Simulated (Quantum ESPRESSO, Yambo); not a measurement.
# InS (GaSe-type monolayer): G0W0 with Yambo, start to end, part 2 of 3

Wanted: ground state, empty states, screening and self-energy for InS (GaSe-type monolayer).

Quantum ESPRESSO 7.5 and Yambo 5.3.0; PBE and many-body steps on it, plane waves. Known limits of the many-body steps: not at the basis limit; no spin-orbit coupling.

So far. Step 2 (Ground state): The gap is indirect, with the least direct gap 0.08 eV higher. Step 3 (Bands along the symmetry lines): The gap is 1.650 eV, +0.002 eV from the run before at this level.

## Step 4: Empty states on the mesh, 6×6×1 mesh, 363 bands

Level of this step: DFT, PBE, plane waves, norm-conserving pseudopotentials (Quantum ESPRESSO).

The sums over transitions need many empty states on a uniform mesh; this step solves for them.

pw.in reads:

```
&control
  calculation = 'nscf'
  prefix = 'x'
  outdir = 'o'
  pseudo_dir = 'pseudo'
/
&system
  ibrav = 0
  nat = 4
  ntyp = 2
  ecutwfc = 80.0
  nbnd = 363
  force_symmorphic = .true.
/
&electrons
  conv_thr = 1e-9
  electron_maxstep = 80
  diago_full_acc = .true.
  diago_thr_init = 5e-6
/
ATOMIC_SPECIES
  In 114.82 In.upf
  S 32.06 S.upf
CELL_PARAMETERS angstrom
  3.9239509501 -0.0000000000 0.0000000000
  -1.9619754750 3.3982412060 0.0000000000
  0.0000000000 0.0000000000 19.0000000000
ATOMIC_POSITIONS crystal
  In 0.3333333333 0.6666666667 0.5743625222
  In 0.3333333333 0.6666666667 0.4256374778
  S 0.6666666667 0.3333333333 0.6362321880
  S 0.6666666667 0.3333333333 0.3637678120
K_POINTS automatic
  6 6 1 0 0 0
```

Command:

```console
OMP_NUM_THREADS=1 mpirun -n 8 pw.x -nk 4 -in pw.in > pw.out
```

The program printed:

```text
[banner, memory and clock lines left out]
Program PWSCF v.7.5 starts

     Atomic positions and unit cell read from directory:
     o/x.save/

     Message from routine setup:
     using ibrav=0 with symmetry is DISCOURAGED, use correct ibrav instead

     bravais-lattice index     =            0
     lattice parameter (alat)  =       7.4152  a.u.
     unit-cell volume          =    1709.7317 (a.u.)^3
     number of atoms/cell      =            4
     number of atomic types    =            2
     number of electrons       =        54.00
     number of Kohn-Sham states=          363
     kinetic-energy cutoff     =      80.0000  Ry
     charge density cutoff     =     320.0000  Ry
     Exchange-correlation= PBE
                           (   1   4   3   4   0   0   0)

     celldm(1)=   7.415193  celldm(2)=   0.000000  celldm(3)=   0.000000
     celldm(4)=   0.000000  celldm(5)=   0.000000  celldm(6)=   0.000000

     crystal axes: (cart. coord. in units of alat)
               a(1) = (   1.000000  -0.000000   0.000000 )
               a(2) = (  -0.500000   0.866025   0.000000 )
               a(3) = (   0.000000   0.000000   4.842058 )

     reciprocal axes: (cart. coord. in units 2 pi/alat)
               b(1) = (  1.000000  0.577350 -0.000000 )
               b(2) = (  0.000000  1.154701 -0.000000 )
               b(3) = ( -0.000000 -0.000000  0.206524 )
     Pseudo is Norm-conserving + core correction, Zval = 21.0
     Generated using ONCVPSP code by D. R. Hamann
     Using radial grid of 1964 points,  6 beta functions with:
     Pseudo is Norm-conserving + core correction, Zval =  6.0
     Generated using ONCVPSP code by D. R. Hamann
     Using radial grid of 1146 points,  6 beta functions with:
     In               21.00   114.82000     In( 1.00)
     S                 6.00    32.06000     S ( 1.00)

     12 Sym. Ops. (no inversion) found

   Cartesian axes

     site n.     atom                  positions (alat units)
         1        In     tau(   1) = (  -0.0000000   0.5773503   2.7810969  )
         2        In     tau(   2) = (  -0.0000000   0.5773503   2.0609616  )
         3        S      tau(   3) = (   0.5000000   0.2886751   3.0806735  )
         4        S      tau(   4) = (   0.5000000   0.2886751   1.7613850  )

     number of k points=     7
                       cart. coord. in units 2pi/alat
        k(    1) = (   0.0000000   0.0000000   0.0000000), wk =   0.0555556
        k(    2) = (   0.0000000   0.1924501   0.0000000), wk =   0.3333333
        k(    3) = (   0.0000000   0.3849002   0.0000000), wk =   0.3333333
        k(    4) = (   0.0000000  -0.5773503   0.0000000), wk =   0.1666667
        k(    5) = (   0.1666667   0.2886751   0.0000000), wk =   0.3333333
        k(    6) = (   0.1666667   0.4811252   0.0000000), wk =   0.6666667
        k(    7) = (   0.3333333   0.5773503   0.0000000), wk =   0.1111111

     Dense  grid:   165325 G-vectors     FFT dimensions: (  45,  45, 216)

     The potential is recalculated from file :
     o/x.save/charge-density

     Starting wfcs are   34 randomized atomic wfcs +  329 random wfcs

     Band Structure Calculation

     End of band structure calculation

          k = 0.0000 0.0000 0.0000 ( 20635 PWs)   bands (ev):

  -115.3741-115.3728 -73.8597 -73.8597 -73.8582 -73.8582 -73.8366 -73.8166
   -14.7293 -14.5479 -14.5479 -14.4796 -14.4796 -14.4456 -14.4456 -14.3117
   -14.2784 -14.2784 -13.1269 -12.9518  -5.9490  -3.6323  -1.6007  -1.6007
    -1.5404  -1.5404  -0.8468   0.8850   2.3166   4.6697   4.6697   5.1400
[...]
[... 34 further rows ...]
[...]
67.5162  67.5162  67.5262

          k = 0.0000 0.1925 0.0000 ( 20730 PWs)   bands (ev):

  -115.3741-115.3728 -73.8598 -73.8597 -73.8583 -73.8582 -73.8366 -73.8166
[...]
[... 34 further rows ...]
[...]
68.0321  68.1816  68.2911

          k = 0.0000 0.3849 0.0000 ( 20626 PWs)   bands (ev):

  -115.3741-115.3728 -73.8600 -73.8598 -73.8585 -73.8582 -73.8366 -73.8165
[...]
18.7821  18.9607  19.1605  19.2204  20.2324  20.4796  20.5188  20.6383
     [... 34 further rows ...]
    68.1875  68.2615  68.4902  68.5499  68.6257  68.7174  68.7587  68.9767
    69.0753  69.2021  69.3083

          k = 0.0000-0.5774 0.0000 ( 20684 PWs)   bands (ev):

     [... further k-points ...]

     highest occupied, lowest unoccupied level (ev):    -0.7637    0.8850

     XML data file, pseudopotentials, collected wavefunctions
```

The job ended after 75 s (8 MPI ranks of AMD EPYC 7B13 (Zen 3), shared host; peak memory 3.1 GiB).

This step gave:

```yaml
gap: 1.649 eV
k_of_the_valence_top: 0, 0.1667, 0
k_of_the_conduction_bottom: 0, 0, 0
least_direct_gap: 1.732 eV
k_points_computed: 7
lowest_point_of_the_top_converged_band_above_the_valence_top: 68.2899 eV
```

On this mesh the gap is 1.649 eV.

## Step 5: Conversion and set-up

This step: Yambo 5.3.0; conversion and set-up on PBE, plane waves, norm-conserving pseudopotentials.

The states are converted to the many-body program's format and the q mesh is built.

Command:

```console
(cd o/x.save; p2y > p2y.log; mv SAVE ../..); yambo > setup.log
```

The program printed:

```text
 Yambo, version 5.3.0

 [02] CORE Variables Setup
 =========================

  [02.01] Unit cells
  ==================

  Cell kind             :  HCP
  Atoms in the cell     :  In  S
  number of In atoms    :  2
  number of S  atoms    :  2

  List of atomic masses
  Mass of In    :  114.8200
  Mass of S     :  32.06000

  List of atomic coordinates    : [cc]
  In1       : -0.30777E-09   4.2812       20.622      order 1
  In2       : -0.30777E-09   4.2812       15.282      order 2
  S1       :   3.70760   2.14058  22.84379  order 3
  S2       :   3.70760   2.14058  13.06101  order 4

  Alat factors          :   7.41519   6.42175  35.90480 [a.u.]
  Direct lattice volume :   1709.73    [a.u.]
  Direct lattice vectors:  A[ 1 ]  A[ 2 ]  A[ 3 ]
   A[ 1 ]:  1.000000 -0.000000  0.000000  [iru]
   7.415193 -0.000000  0.000000  [cc]
   A[ 2 ]: -0.500000  1.000000  0.000000  [iru]
  -3.707596  6.421745  0.000000  [cc]
   A[ 3 ]:  0.000000  0.000000  1.000000  [iru]
    0.00000   0.00000  35.90480  [cc]

  Recip. lattice volume :  0.145081 [a.u.]
  Recip. lattice vectors:  B[ 1 ]  B[ 2 ]  B[ 3 ]
   B[ 1 ]:  1.000000  0.500000  0.000000  [iku]
   0.847339  0.489212 -0.000000  [cc]
   B[ 2 ]:  0.000000  1.000000  0.000000  [iku]
   0.000000  0.978423 -0.000000  [cc]
   B[ 3 ]:  0.000000  0.000000  1.000000  [iku]
  -0.000000 -0.000000  0.174996  [cc]

  [02.02] Symmetries
  ==================

  Inversion symmetry    : yes
  Spatial inversion     : no
  Inversion index       :  13
  K-space Time-reversal : yes
  Magnetic symmetries   : no
  Time-reversal derived K-space symmetries:  13  24
  Group table correct   : yes
  Symmetries units      :  [cc]

   [S  1]:   1.0000       0.0000       0.0000      0.77236E-16   1.0000       0.0000       0.0000       0.0000       1.0000
   [S  2]:  -1.0000       0.0000       0.0000      0.29427E-10   1.0000       0.0000       0.0000       0.0000      -1.0000
   [S  3]: -0.500000  0.866025  0.000000 -0.866025 -0.500000  0.000000  0.000000  0.000000  1.000000
[...]
[S  9]: -0.500000 -0.866025  0.000000  0.866025 -0.500000  0.000000  0.000000  0.000000 -1.000000
   [S 10]: -0.500000  0.866025  0.000000 -0.866025 -0.500000  0.000000  0.000000  0.000000 -1.000000
     [... 12 further rows ...]
   [S*23]: -0.500000 -0.866025 -0.000000 -0.866025  0.500000 -0.000000 -0.000000 -0.000000 -1.000000
   [S*24]: -0.500000  0.866025 -0.000000  0.866025  0.500000 -0.000000 -0.000000 -0.000000 -1.000000

  [02.03] Reciprocal space
  ========================

  nG shells         :   7403
  nG charge         :  165325
  nG WFs            :  24799
  nC WFs            :  20730
  G-vecs. in first 80 shells:  [ Number ]
     1    3    5    7    9   11   17   29   41
    43   55   67   69   81   83   95  107  109
   115  127  139  151  153  165  177  189  201
[...]
777   779   791   803   815   827   851   863
  ...
[...]
K/Q-points units:
  rlu = crystal or reduced units; cc = cartesian coordinates; iku = interal k-units

  K [1]          [rlu]:  0.000000  0.000000  0.000000
         WF components:  20635
  K [2]          [rlu]:  0.000000  0.166667  0.000000
         WF components:  20730
  K [3]          [rlu]:  0.000000  0.333333  0.000000
         WF components:  20626
  K [4]          [rlu]:  0.000000 -0.500000  0.000000
         WF components:  20684
  K [5]          [rlu]:  0.166667  0.166667  0.000000
         WF components:  20675
  K [6]          [rlu]:  0.166667  0.333333  0.000000
         WF components:  20632
  K [7]          [rlu]:  0.333333  0.333333  0.000000
         WF components:  20718

  [02.05] Energies & Occupations
  ==============================

  [X] === General ===
  [X] Electronic Temperature                        :  0.000000  0.000000 [eV K]
  [X] Bosonic    Temperature                        :  0.000000  0.000000 [eV K]
  [X] Finite Temperature mode                       : no
  [X] El. density                                   :  0.21314E+24 [cm-3]
  [X] Fermi Level                                   : -0.763718 [eV]

  [X] === Gaps and Widths ===
  [X] Conduction Band Min                           :  1.648697 [eV]
  [X] Valence Band Max                              :  0.000000 [eV]
  [X] Filled Bands                                  :  27
  [X] Empty Bands                                   :    28   363
  [X] Direct Gap                                    :  1.731743 [eV]
  [X] Direct Gap localized at k                     :  1
  [X] Indirect Gap                                  :  1.648697 [eV]
  [X] Indirect Gap between kpts                     :  2  1
  [X] Last valence band width                       :  0.897620 [eV]
  [X] 1st conduction band width                     :  1.448479 [eV]

  E @ K [1]:  [eV]
  -114.6103 -114.6091  -73.0959  -73.0959  -73.0944  -73.0944  -73.0729  -73.0528
[...]
occ @ K [1]
[...]
E @ K [2]:  [eV]
[...]
occ @ K [2]
[...]
E @ K [3]:  [eV]
[...]
occ @ K [3]
[...]
E @ K [4]:  [eV]
[...]
occ @ K [4]
[...]
E @ K [5]:  [eV]
[...]
occ @ K [5]
[...]
E @ K [6]:  [eV]
[...]
occ @ K [6]
[...]
E @ K [7]:  [eV]
[...]
occ @ K [7]
[...]
0.000000  0.000000  0.000000  0.000000  0.000000  0.000000  0.000000  0.000000
   0.000000  0.000000  0.000000  0.000000  0.000000  0.000000  0.000000  0.000000

 [03] Transferred momenta grid and indexing
 ==========================================

 IBZ Q-points                                      :   7
 BZ  Q-points                                      :   36

 K/Q-points units:
 rlu = crystal or reduced units; cc = cartesian coordinates; iku = interal k-units

 Q [1]          [rlu]:  0.000000  0.000000  0.000000
 Q [2]          [rlu]:  0.14864E-16  0.16667       0.0000
 Q [3]          [rlu]:  0.29728E-16  0.33333       0.0000
 Q [4]          [rlu]: -0.44592E-16 -0.50000       0.0000
 Q [5]          [rlu]:  0.166667  0.166667  0.000000
 Q [6]          [rlu]:  0.166667  0.333333  0.000000
 Q [7]          [rlu]:  0.333333  0.333333  0.000000

  [03.01] X indexes
  =================

   [03.01.01] Sigma indexes
   ========================

 [06] Game Over & Game summary
```

(Continued in part 3 of 3.)

[Paths, hosts, dates, memory and timing lines, banners, echoed tables and standing remarks are left out of the program output.]

[Logs are printed without paths, hosts, clocks, repeated set-up lines and the standing remarks that a program may print on its own settings, such as how far it seeks lower states.]

[Runs of the session that timed out or met a known fault of the program may be left out.]

[Hosts, paths, dates, database ids (printed as entryN), source tags and the programs' standing remarks are cut or masked in the printed files.]
